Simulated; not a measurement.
# Calculated records

```cif
data_ba
_symmetry_space_group_name_H-M 'P 1'
_symmetry_Int_Tables_number 1
_cell_length_a 4.1272
_cell_length_b 4.1272
_cell_length_c 52.1974
_cell_angle_alpha 90.000
_cell_angle_beta 90.000
_cell_angle_gamma 67.786
_cell_volume 823.13
loop_
_atom_site_label
_atom_site_type_symbol
_atom_site_fract_x
_atom_site_fract_y
_atom_site_fract_z
_atom_site_occupancy
Ba1 Ba 0.00000 0.00000 0.13119 1
Ba2 Ba 0.50000 0.50000 0.19540 1
Ba3 Ba 0.00000 0.00000 0.26054 1
Ba4 Ba 0.50000 0.50000 0.32567 1
Ba5 Ba 0.00000 0.00000 0.38989 1
_calc_subject 'Lattice dynamics of Ba(110) slab, 5 layers'
_calc_method 'DFT LDA, scalar-relativistic, plane waves, PAW'
_calc_program 'unnamed code'
_calc_settings_of_one_run 'cutoff 420 eV, 8×8×1 k-mesh, 2×2×1 q-mesh, Methfessel-Paxton occupations, smearing width 0.15 eV'
_calc_cost '2 runs, 12 min in all on 8 threads of Arm Neoverse V2, shared host (the runs of this entry)'
_calc_notes 'Values taken over the cell’s volume include its vacuum. The program’s warnings: symmetry narrowed by fft grid and vibrations at or below zero. With no gap, or one that is small against the smearing, the frequencies hang on the k mesh and the smearing, most of all near Kohn anomalies. In a sheet or slab the interpolated bending branch near Γ is rough, since the rotational sum rule isn’t imposed. Spin-orbit coupling is left out, which can matter for the heavy elements here. The starting cell was built on a prototype and not taken from a measurement. The q mesh stands for a supercell only 8.3 Å across, so branches between the solved wavevectors are rough. An optical mode within 15 cm⁻¹ of zero is at the mercy of small errors in the force constants, and even its sign is uncertain. These are harmonic frequencies at zero temperature: anharmonic shifts, linewidths and thermal expansion are left out.'
_calc_space_group_within_0p01_a 'Cmmm'
_calc_area_per_atom '3.15 Å²'
_calc_electronic_character 'no gap on this mesh'
_calc_highest_optical_mode_at_the_zone_centre_no_lo_to_term '79.4 cm⁻¹'
_calc_lowest_optical_zone_centre_mode '7.5 cm⁻¹'
_calc_lowest_mode_on_the_q_mesh_acoustic_modes_at_gamma_apart '7.5 cm⁻¹'
_calc_highest_frequency_on_the_path_or_at_a_solved_wavevector '85.5 cm⁻¹'
_calc_zero_point_energy_per_atom '9.71 meV'
_calc_heat_capacity_at_300_k '24.8 J/(mol atoms K)'
_calc_vibrational_entropy_at_300_k '61.6 J/(mol atoms K)'
_calc_imaginary_modes_on_the_2x2x1_q_mesh 'none'
```

[Logs are printed without paths, hosts, clocks, repeated set-up lines and the standing remarks that a program may print on its own settings, such as how far it seeks lower states.]

[Hosts, paths, dates, database ids (printed as entryN), source tags and the programs' standing remarks are cut or masked in the printed files.]
